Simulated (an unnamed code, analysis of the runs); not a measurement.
# Scatterers in a linear Ag chain, part 3 of 5

Which defect blocks the current most, and in which spin?

unnamed code; DFT LDA, plane waves, PAW; relaxation of a chain's period (the session's first sound run).

So far, transmission at the energy nearest the Fermi level, one spin: step 4 (the open system, 12 atoms, defect one atom moved sideways …) 0.999.

**6. Relaxing the junction, 14 atoms, defect SS set into the chain**

This step: DFT LDA, plane waves, PAW; relaxation of a junction in a chain, ends held (unnamed code).

System of this step: linear Ag chain, SS set into the chain. The cell holds 14 atoms: 12 Ag and 2 S. Its edges and angles: a = 7.500 Å, b = 7.500 Å, c = 34.581 Å, α = 90.0°, β = 90.0°, γ = 90.0°. Regions: held atoms, 7 atoms (7 Ag); free atoms, 7 atoms (5 Ag and 2 S). Vacuum lies along a and b. The structure's axis is c.

7 atoms at the defect are free to relax, while 7 stay where the perfect chain has them, so that the ends still repeat as a lead.

Contents of input.yaml:

```yaml
crystal:
  lattice:
    - [7.5, 0.0, 0.0]
    - [0.0, 7.5, 0.0]
    - [0.0, 0.0, 34.5814161281]
  atoms:
    - { symbol: Ag, position: [0.5, 0.5, 0.0] }
    - { symbol: Ag, position: [0.5, 0.5, 0.073566527] }
    - { symbol: Ag, position: [0.5, 0.5, 0.147133054] }
    - { symbol: Ag, position: [0.5, 0.5, 0.22069958] }
    - { symbol: Ag, position: [0.5, 0.5, 0.294266107] }
    - { symbol: Ag, position: [0.5, 0.5, 0.367832634] }
    - { symbol: Ag, position: [0.5, 0.5, 0.441399161] }
    - { symbol: Ag, position: [0.5, 0.5, 0.632167366] }
    - { symbol: Ag, position: [0.5, 0.5, 0.705733893] }
    - { symbol: Ag, position: [0.5, 0.5, 0.77930042] }
    - { symbol: Ag, position: [0.5, 0.5, 0.852866946] }
    - { symbol: Ag, position: [0.5, 0.5, 0.926433473] }
    - { symbol: S, position: [0.52, 0.5, 0.510077667] }
    - { symbol: S, position: [0.48, 0.5, 0.567912199] }
kpoints:
  mp_grid: { grid: [1, 1, 2] }
scf:
  occupations: { method: fermi_dirac, width: 0.05 }
hamiltonian:
  xc: lda
relax:
  constraints: [{ sites: [0, 1, 2, 3, 9, 10, 11] }]
  f_tol: 0.03
  max_steps: 40
```

Started as:

```sh
> dft run input.yaml --threads 4 --pin off --max-ram 8192MiB --backend cpu --events-out ev --progress --plain --runs-dir out
```

Numbers of over 12 decimals in the logs are rounded to 6 here.

What it wrote:

```text
[...]
Crystal: 14 atoms, lattice volume = 1945.205 Å³
Basis set: ecut = 420 eV, 38051 PW (Γ)
Bands: 144, of which v1, the nominal top of the filled ones, is band 120 counted from 1 (119 counted from 0)
Symmetry: 2 space group operations
[...]
k-points: 2
[...]
SCF iter   1: F=—  HF=-91210.929911 eV  |F-HF|=—  |Δ(HF+E_count)|=         —  Δρ=3.27e-3  dr2=1.20e0  ethr=1.77e-3  ⟨swp⟩=7.5  Hψ=1226  notcnv=0  defer=6
[...]
SCF iter  12: F=-91210.853855 eV  HF=-91210.853872 eV  |F-HF|=1.64e-5  |Δ(HF+E_count)|=   3.16e-7  Δρ=1.44e-5  dr2=1.80e-5  ethr=9.37e-9  ⟨swp⟩=4.0  Hψ=913  notcnv=0
SCF 1 converged in 12 iterations: F = -91210.853855 eV  dr2 = 1.80e-5
[...]
relax step   1: F+E_penalty+E_count = -91210.85385542 eV  Δ(F+E_penalty+E_count) = +0.000e0 eV  max|allowed force component| = 1.672e0 eV/Å  Δτ_max = 0.0000 Å  (12 SCF iters, dr2 threshold 2.25e-5 eV, accepted)
[...]
SCF iter   8: F=-91211.183735 eV  HF=-91211.183749 eV  |F-HF|=1.39e-5  |Δ(HF+E_count)|=   7.16e-6  Δρ=2.23e-5  dr2=2.39e-5  ethr=4.17e-8  ⟨swp⟩=3.0  Hψ=930  notcnv=0
SCF 2 converged in 8 iterations: F = -91211.183735 eV  dr2 = 2.39e-5
relax step   2: F+E_penalty+E_count = -91211.18373476 eV  Δ(F+E_penalty+E_count) = -3.299e-1 eV  max|allowed force component| = 1.186e0 eV/Å  Δτ_max = 0.1750 Å  (8 SCF iters, dr2 threshold 1.00e-4 eV, accepted)
SCF iter   1: F=—  HF=-91211.626627 eV  |F-HF|=—  |Δ(HF+E_count)|=         —  Δρ=2.75e-3  dr2=8.41e-2  ethr=6.75e-4  ⟨swp⟩=6.5  Hψ=766  notcnv=0  defer=27
[...]
SCF iter   8: F=-91211.602856 eV  HF=-91211.602870 eV  |F-HF|=1.35e-5  |Δ(HF+E_count)|=   4.67e-5  Δρ=1.79e-5  dr2=1.73e-5  ethr=3.67e-8  ⟨swp⟩=3.0  Hψ=1015  notcnv=0
SCF 3 converged in 8 iterations: F = -91211.602856 eV  dr2 = 1.73e-5
relax step   3: F+E_penalty+E_count = -91211.60285626 eV  Δ(F+E_penalty+E_count) = -4.191e-1 eV  max|allowed force component| = 1.164e0 eV/Å  Δτ_max = 0.1987 Å  (8 SCF iters, dr2 threshold 8.80e-5 eV, accepted)
[...]
relax step   4: F+E_penalty+E_count = -91211.87134379 eV  Δ(F+E_penalty+E_count) = -2.685e-1 eV  max|allowed force component| = 6.112e-1 eV/Å  Δτ_max = 0.1949 Å  (8 SCF iters, dr2 threshold 1.00e-4 eV, accepted)
[...]
relax step   5: F+E_penalty+E_count = -91211.93842552 eV  Δ(F+E_penalty+E_count) = -6.708e-2 eV  max|allowed force component| = 1.808e-1 eV/Å  Δτ_max = 0.1767 Å  (6 SCF iters, dr2 threshold 1.00e-4 eV, accepted)
[...]
relax step   6: F+E_penalty+E_count = -91211.94424794 eV  Δ(F+E_penalty+E_count) = -5.822e-3 eV  max|allowed force component| = 3.897e-2 eV/Å  Δτ_max = 0.0424 Å  (8 SCF iters, dr2 threshold 2.86e-6 eV, accepted)
[...]
relax step   7: F+E_penalty+E_count = -91211.94506301 eV  Δ(F+E_penalty+E_count) = -8.151e-4 eV  max|allowed force component| = 2.945e-2 eV/Å  Δτ_max = 0.0446 Å  (8 SCF iters, accepted)
[...]
relax step   8: F+E_penalty+E_count = -91211.94595604 eV  Δ(F+E_penalty+E_count) = -8.930e-4 eV  max|allowed force component| = 1.220e-2 eV/Å  Δτ_max = 0.0451 Å  (9 SCF iters, accepted)
SCF iter   1: F=—  HF=-91211.949089 eV  |F-HF|=—  |Δ(HF+E_count)|=         —  Δρ=5.10e-4  dr2=5.07e-3  ethr=1.97e-5  ⟨swp⟩=5.5  Hψ=655  notcnv=0  defer=28
[...]
SCF iter   9: F=-91211.946397 eV  HF=-91211.946397 eV  |F-HF|=1.39e-8  |Δ(HF+E_count)|=   2.17e-8  Δρ=8.22e-7  dr2=2.55e-8  ethr=4.17e-11  ⟨swp⟩=4.0  Hψ=919  notcnv=0
SCF 9 converged in 9 iterations: F = -91211.946397 eV  dr2 = 2.55e-8
relax step   9: F+E_penalty+E_count = -91211.94639719 eV  Δ(F+E_penalty+E_count) = -4.411e-4 eV  max|allowed force component| = 7.286e-3 eV/Å  Δτ_max = 0.0587 Å  (9 SCF iters, accepted)
SCF converged after 9 iterations
Free energy (F): -91211.946397 eV
[...]
Internal energy: -91211.833375 eV  (E = F + TS)
E sigma→0 (E₀):  -91211.889886 eV
Entropy (-TS):   -0.113022 eV (-8.073 meV/atom)
Fermi energy:    -2.986613 eV
[...]
--- Forces (eV/Å), atoms counted from 1 ---
  atom   1  Ag     0.00031947     0.00000000    -0.00128943
  atom   2  Ag    -0.00007488     0.00000000    -0.00166488
  atom   3  Ag    -0.00183289     0.00000000     0.02013979
  atom   4  Ag     0.00579163     0.00000000     0.60097171
  atom   5  Ag    -0.00012192     0.00000000     0.00609451
  atom   6  Ag    -0.00115673     0.00000000    -0.00050130
  atom   7  Ag     0.00256409     0.00000000    -0.00118992
  atom   8  Ag    -0.00382014     0.00000000    -0.00116053
  atom   9  Ag     0.00099178     0.00000000    -0.00099307
  atom  10  Ag     0.00530767     0.00000000    -0.59983998
  atom  11  Ag    -0.00781812     0.00000000    -0.02674789
  atom  12  Ag     0.00005788     0.00000000     0.00463361
  atom  13  S     -0.00548437     0.00000000    -0.00573759
  atom  14  S      0.00526976     0.00000000     0.00728576
  max |Σ_I F_I| component: 6.78e-6 eV/Å
--- Relaxed structure (9 steps of the walk, 9 accepted, 0 SCFs on fresh bases) ---
  F+E_penalty+E_count = -91211.94639719 eV   max|allowed force component| = 7.286e-3 eV/Å
  atoms:
    - { symbol: Ag, position: [0.5, 0.5, 0.0] }
    - { symbol: Ag, position: [0.5, 0.5, 0.073567] }
    - { symbol: Ag, position: [0.5, 0.5, 0.147133] }
    - { symbol: Ag, position: [0.5, 0.5, 0.220700] }
    - { symbol: Ag, position: [0.496981, 0.5, 0.298461] }
    - { symbol: Ag, position: [0.521129, 0.5, 0.376068] }
    - { symbol: Ag, position: [0.505566, 0.5, 0.453496] }
    - { symbol: Ag, position: [0.493261, 0.5, 0.624027] }
    - { symbol: Ag, position: [0.478791, 0.5, 0.701399] }
    - { symbol: Ag, position: [0.5, 0.5, 0.779300] }
    - { symbol: Ag, position: [0.5, 0.5, 0.852867] }
    - { symbol: Ag, position: [0.5, 0.5, 0.926433473] }
    - { symbol: S, position: [0.596475, 0.5, 0.519142] }
    - { symbol: S, position: [0.402933, 0.5, 0.558322] }
```

Wall time 76 s (4 threads of Arm Neoverse V1, shared host); peak memory 2.5 GiB.

Step by step:

```
step  energy less that of the first step (eV)  largest force component (eV/Å)
   1                                   0.0000                          1.6720
   2                                  -0.3299                          1.1863
   3                                  -0.7490                          1.1637
   4                                  -1.0175                          0.6112
   5                                  -1.0846                          0.1808
   6                                  -1.0904                          0.0390
   7                                  -1.0912                          0.0294
   8                                  -1.0921                          0.0122
   9                                  -1.0925                          0.0073
```

The run keeps the 2 symmetry operations that it works with, so distortions that break them were not tested.

The atoms that moved most (Å):

```csv
atom,dx,dy,dz,length
S14,-0.578,0.000,-0.332,0.666
S13,0.574,0.000,0.313,0.654
Ag7,0.042,0.000,0.418,0.420
Ag6,0.158,0.000,0.285,0.326
Ag8,-0.051,0.000,-0.282,0.286
Ag9,-0.159,0.000,-0.150,0.219
Ag5,-0.023,0.000,0.145,0.147
```

Numbers from this step:

- energy at zero smearing: -91211.8899 eV

The largest force component on a free atom ends at 0.007 eV/Å, under the limit of 0.03. The first S ends nearest to S at 1.99 Å and Ag at 2.37 Å.

**7. Transmission between the leads, 14 atoms, defect SS set into the chain**

This step: DFT LDA, plane waves, PAW; transmission of a junction in a chain (unnamed code).

The transmission is computed for this geometry in the same way.

Contents of input.yaml:

```yaml
crystal:
  lattice:
    - [7.5, 0.0, 0.0]
    - [0.0, 7.5, 0.0]
    - [0.0, 0.0, 34.5814161281]
  atoms:
    - { symbol: Ag, position: [0.5, 0.5, 0.0] }
    - { symbol: Ag, position: [0.5, 0.5, 0.073566527] }
    - { symbol: Ag, position: [0.5, 0.5, 0.147133054] }
    - { symbol: Ag, position: [0.5, 0.5, 0.22069958] }
    - { symbol: Ag, position: [0.496981341, 0.5, 0.2984614684] }
    - { symbol: Ag, position: [0.5211287345, 0.5, 0.3760675003] }
    - { symbol: Ag, position: [0.5055661789, 0.5, 0.4534959104] }
    - { symbol: Ag, position: [0.4932612602, 0.5, 0.6240267444] }
    - { symbol: Ag, position: [0.4787914009, 0.5, 0.7013993467] }
    - { symbol: Ag, position: [0.5, 0.5, 0.77930042] }
    - { symbol: Ag, position: [0.5, 0.5, 0.852866946] }
    - { symbol: Ag, position: [0.5, 0.5, 0.926433473] }
    - { symbol: S, position: [0.5964746737, 0.5, 0.5191424325] }
    - { symbol: S, position: [0.4029329683, 0.5, 0.5583215812] }
kpoints:
  mp_grid: { grid: [1, 1, 4] }
scf:
  occupations: { method: fermi_dirac, width: 0.05 }
hamiltonian:
  xc: lda
output:
  transmission:
    e_range: [-2, 2]
    de: 0.035
    kmesh: [1, 1]
    reduced_basis: true
    leads: [[11, 0]]
  dos: { projected: true, e_range: [-4, 3] }
  write_potential: true
  write_density: true
  volumetric_format: npy
```

What it wrote:

```text
[...]
Crystal: 14 atoms, lattice volume = 1945.205 Å³
Basis set: ecut = 420 eV, 38051 PW (Γ)
Bands: 144, of which v1, the nominal top of the filled ones, is band 120 counted from 1 (119 counted from 0)
Symmetry: 2 space group operations
[...]
k-points: 3 of 4 (time reversal used)
[...]
SCF iter   1: F=—  HF=-91212.092325 eV  |F-HF|=—  |Δ(HF+E_count)|=         —  Δρ=5.90e-3  dr2=3.24e0  ethr=1.77e-3  ⟨swp⟩=8.7  Hψ=1993  notcnv=0  defer=9
[...]
SCF iter  16: F=-91211.939139 eV  HF=-91211.939140 eV  |F-HF|=4.47e-8  |Δ(HF+E_count)|=   2.53e-8  Δρ=1.23e-6  dr2=5.66e-8  ethr=4.17e-11  ⟨swp⟩=14.7  Hψ=1578  notcnv=0
SCF 1 converged in 16 iterations: F = -91211.939139 eV  dr2 = 5.66e-8
[...]
transmission: 44 of 264 steps passed
transmission: 88 of 264 steps passed
[...]
transmission: 264 of 264 steps passed
WARN: The output density's exchange-correlation potential varies sharply where the density is thin. Do not read a vacuum level from v_tot or v_xc, or from such a field of the output density. On a cell that repeats whose density bears no net charge and no dipole along the vacuum's axis use v_es (v_loc + v_h of the components); under efield.dipole_correction with no amplitude use v_es + v_field, which holds any externa [...]
SCF converged after 16 iterations
Free energy (F): -91211.939139 eV
[...]
Internal energy: -91211.813924 eV  (E = F + TS)
E sigma→0 (E₀):  -91211.876532 eV
Entropy (-TS):   -0.125216 eV (-8.944 meV/atom)
Fermi energy:    -2.978253 eV
[...]
--- Band table (eV) ---
  k-point 0: bands = [... 116 lower, -3.6905, -3.6549, -3.2175, -3.0573, -2.9890, -2.4341, -1.9995, -1.1399, ... 20 higher]
  k-point 1: bands = [... 116 lower, -3.7640, -3.5701, -3.3040, -2.9890, -2.9634, -2.5158, -1.9194, -1.2115, ... 20 higher]
  k-point 2: bands = [... 116 lower, -3.8321, -3.4920, -3.3921, -2.9890, -2.8763, -2.6041, -1.8419, -1.2854, ... 20 higher]
--- Transmission ---
  basis      : 497 plane waves across, 44 finite elements along
  points     : 1, standing for a mesh of 1 x 1
[...]
filled         : 0.9 meV under the level at which it is neutral
    channels       : 1.000000e0 a spin
[...]
junction   : crystal 0 to crystal 0, 0.57 to 32.61 Å
    transmission   : 4.663969e-1 a spin
[...]
conductance    : 6.3819e13 S/m² at 300 K (6.3768e13 on every other energy)
[...]
resistance     : 8.4096e-3 Ω µm² beyond half of each lead's own
```

It took 68 s on 4 threads; peak memory 3.1 GiB.

This step gave:

```
energy at zero smearing                                      : -91211.8765 eV
transmission at the energy nearest the Fermi level, one spin : 0.4664
step of the lead's Hamiltonian                               : 22.5 meV
conductance of the junction                                  : 0.4633 G₀
```

Transmission, one spin against energy, zero at the Fermi level:

energy (eV), transmission, one spin and a bar:
```
   -2.000      0.368 ###########
   -1.790      0.014 
   -1.615      0.000 
   -1.405      0.000 
   -1.195      0.000 
   -0.985      0.299 #########
   -0.810      0.974 ##############################
   -0.600      0.812 #########################
   -0.390      0.648 ####################
   -0.215      0.574 ##################
   -0.005      0.466 ##############
    0.205      0.349 ###########
    0.415      0.256 ########
    0.590      0.203 ######
    0.800      0.162 #####
    1.010      0.137 ####
    1.185      0.123 ####
    1.395      0.110 ###
    1.605      0.100 ###
    1.815      0.090 ###
```

The open channels of the lead, one spin by energy, zero at the Fermi level:

energy (eV), open channels of the lead, one spin and a bar:
```
   -2.000       3.00 ##############################
   -1.790       3.00 ##############################
   -1.615       1.00 ##########
   -1.405       0.00 
   -1.195       0.00 
   -0.985       1.00 ##########
   -0.810       1.00 ##########
   -0.600       1.00 ##########
   -0.390       1.00 ##########
   -0.215       1.00 ##########
   -0.005       1.00 ##########
    0.205       1.00 ##########
    0.415       1.00 ##########
    0.590       1.00 ##########
    0.800       1.00 ##########
    1.010       1.00 ##########
    1.185       1.00 ##########
    1.395       1.00 ##########
    1.605       1.00 ##########
    1.815       1.00 ##########
```

Projected DOS an atom over height of the atomic layer and energy from the Fermi level. Layers: Ag Ag Ag Ag Ag Ag Ag S S Ag Ag Ag Ag Ag (hydrogen named only where alone); broadened by a Gaussian of 0.15 eV, since few k-points sample the long cell.

Values in states/eV, 22 rows by 14 columns, each cell a mean:
```
 0.1  0.1  0.0  0.1  0.1  0.0  0.1  0.0  0.0  0.1  0.0  0.1  0.1  0.0
 0.5  0.4  0.0  0.5  0.4  0.0  0.4  0.1  0.1  0.4  0.0  0.4  0.5  0.0
 0.3  0.3  0.0  0.3  0.3  0.0  0.2  0.1  0.1  0.2  0.0  0.3  0.3  0.0
 0.2  0.2  0.4  0.1  0.5  0.1  0.2  0.1  0.1  0.2  0.1  0.4  0.1  0.4
 0.3  0.3  0.5  0.1  0.7  0.2  0.3  0.3  0.3  0.3  0.2  0.6  0.1  0.5
 0.3  0.3  0.3  0.3  0.4  0.4  0.3  1.7  1.7  0.3  0.5  0.4  0.3  0.4
 0.4  0.4  0.3  0.5  0.3  0.6  0.4  2.1  2.1  0.4  0.7  0.3  0.5  0.3
 0.5  0.5  0.4  0.6  0.3  0.9  0.3  0.6  0.6  0.3  1.0  0.3  0.6  0.4
 0.6  0.6  0.7  0.6  0.8  1.1  0.6  0.7  0.7  0.7  1.1  0.7  0.5  0.7
 1.0  1.0  1.0  1.1  1.2  1.3  1.0  0.8  0.8  1.0  1.2  1.2  1.1  0.9
 1.2  1.2  1.2  1.1  0.8  0.7  0.4  0.3  0.3  0.4  0.7  1.0  1.3  1.2
 1.2  1.1  0.9  0.6  0.3  0.1  0.0  0.0  0.0  0.1  0.2  0.5  0.9  1.1
 2.4  2.5  2.5  1.9  1.0  0.5  0.1  0.0  0.0  0.2  0.7  1.7  2.5  2.6
 2.2  2.5  2.9  3.1  2.6  2.4  0.8  0.2  0.2  0.8  2.2  3.0  3.2  2.4
 3.3  3.0  3.0  3.7  3.5  7.2  1.9  0.5  0.5  1.8  6.6  3.1  3.4  2.8
 7.3  6.7  6.3  8.8  5.2 12.3  2.0  0.8  0.7  2.4 12.6  5.0  8.1  6.0
 8.1  8.2  7.9  8.1  9.9  6.0  2.6  1.1  1.1  2.7  6.4  9.0  7.4  8.2
 3.9  4.6  4.5  3.5  6.0  2.4  8.1  1.2  1.3  8.1  2.8  5.7  3.3  5.1
 2.0  2.0  1.9  2.1  3.7  2.5  9.2  0.8  0.8  9.0  2.4  2.8  1.5  2.2
 2.2  1.9  2.3  2.7  3.1  2.2  4.3  0.5  0.5  4.1  1.9  3.1  2.2  2.0
 2.7  3.1  3.5  2.2  1.8  1.4  3.6  0.6  0.6  3.6  1.5  2.6  3.2  3.2
 2.3  2.1  1.8  1.0  0.8  0.9  2.9  1.7  1.6  2.9  0.8  1.2  1.7  2.2
```
Columns: height of the atomic layer (Å) from 0 to 32.0 (not evenly spaced); rows upwards: energy from the Fermi level (eV) from -3.98 to 1.47.

The conductance is 0.463 G₀, with 1 channel a spin open in the lead. The lead's Hamiltonian steps by 22.5 meV, which the program lets pass, though it counts in the error estimate. The largest term of the program's error estimate is 6 %.

**8. Conductance and thermopower from T(E), 14 atoms**

This step: Landauer integrals over the computed T(E), interpolated linearly between its energies (analysis of the runs above).

Numbers from this step:

- conductance at 300 K, interpolated from T(E): 0.4633 G₀
- thermopower at 300 K: 8.907 μV/K
- Lorenz number over L0: 0.9946

T(E) held rigid; rough near sharp steps of T(E). The conductance at 300 K by shift of the leads' level:

```
shift of the leads' level (eV)  conductance at 300 K (G₀)
                         -1.15                    0.00628
                         -1.00                      0.288
                         -0.90                      0.837
                         -0.75                      0.950
                         -0.60                      0.814
                         -0.50                      0.719
                         -0.35                      0.631
                         -0.20                      0.567
                         -0.10                      0.518
                          0.05                      0.435
                          0.20                      0.352
                          0.30                      0.304
                          0.45                      0.244
                          0.60                      0.201
                          0.70                      0.180
                          0.85                      0.155
                          1.00                      0.138
                          1.10                      0.129
                          1.25                      0.118
                          1.40                      0.110
                          1.50                      0.105
                          1.65                     0.0978
```

T(E) held rigid; rough near sharp steps of T(E). Thermopower at 300 K against shift of the leads' level:

```csv
shift of the leads' level (eV),thermopower at 300 K (μV/K)
-1.15,-317
-1.00,-125
-0.90,-30.3
-0.75,3.43
-0.60,9.45
-0.50,8.03
-0.35,5.28
-0.20,5.88
-0.10,7.36
0.05,9.57
0.20,10.8
0.30,10.9
0.45,10.2
0.60,8.85
0.70,7.86
0.85,6.42
1.00,5.20
1.10,4.55
1.25,3.85
1.40,3.49
1.50,3.41
1.65,3.54
```

The two levels move by half the bias each and T(E) is held rigid. The current from the zero-bias T(E) by bias:

```csv
bias (V),current from the zero-bias T(E) (μA)
0.000,0
0.100,3.59
0.200,7.17
0.300,10.8
0.400,14.3
0.500,17.9
0.600,21.4
0.700,25.0
0.800,28.5
0.900,32.1
1.000,35.7
1.100,39.4
1.200,43.3
1.300,47.3
1.400,51.5
1.500,55.8
1.600,60.1
1.700,64.4
1.800,68.5
1.900,71.9
2.000,74.1
```

The thermopower is 8.91 μV/K. The Lorenz ratio is 0.99, where the Wiedemann-Franz law gives 1. Moving the level by up to 0.1 eV either way gives 7.4 to 10 μV/K.

(Part 3 of 5 ends here.)

[Logs are printed without paths, hosts, clocks, repeated set-up lines and the standing remarks that a program may print on its own settings, such as how far it seeks lower states.]

[Hosts, paths, dates, database ids (printed as entryN), source tags and the programs' standing remarks are cut or masked in the printed files.]
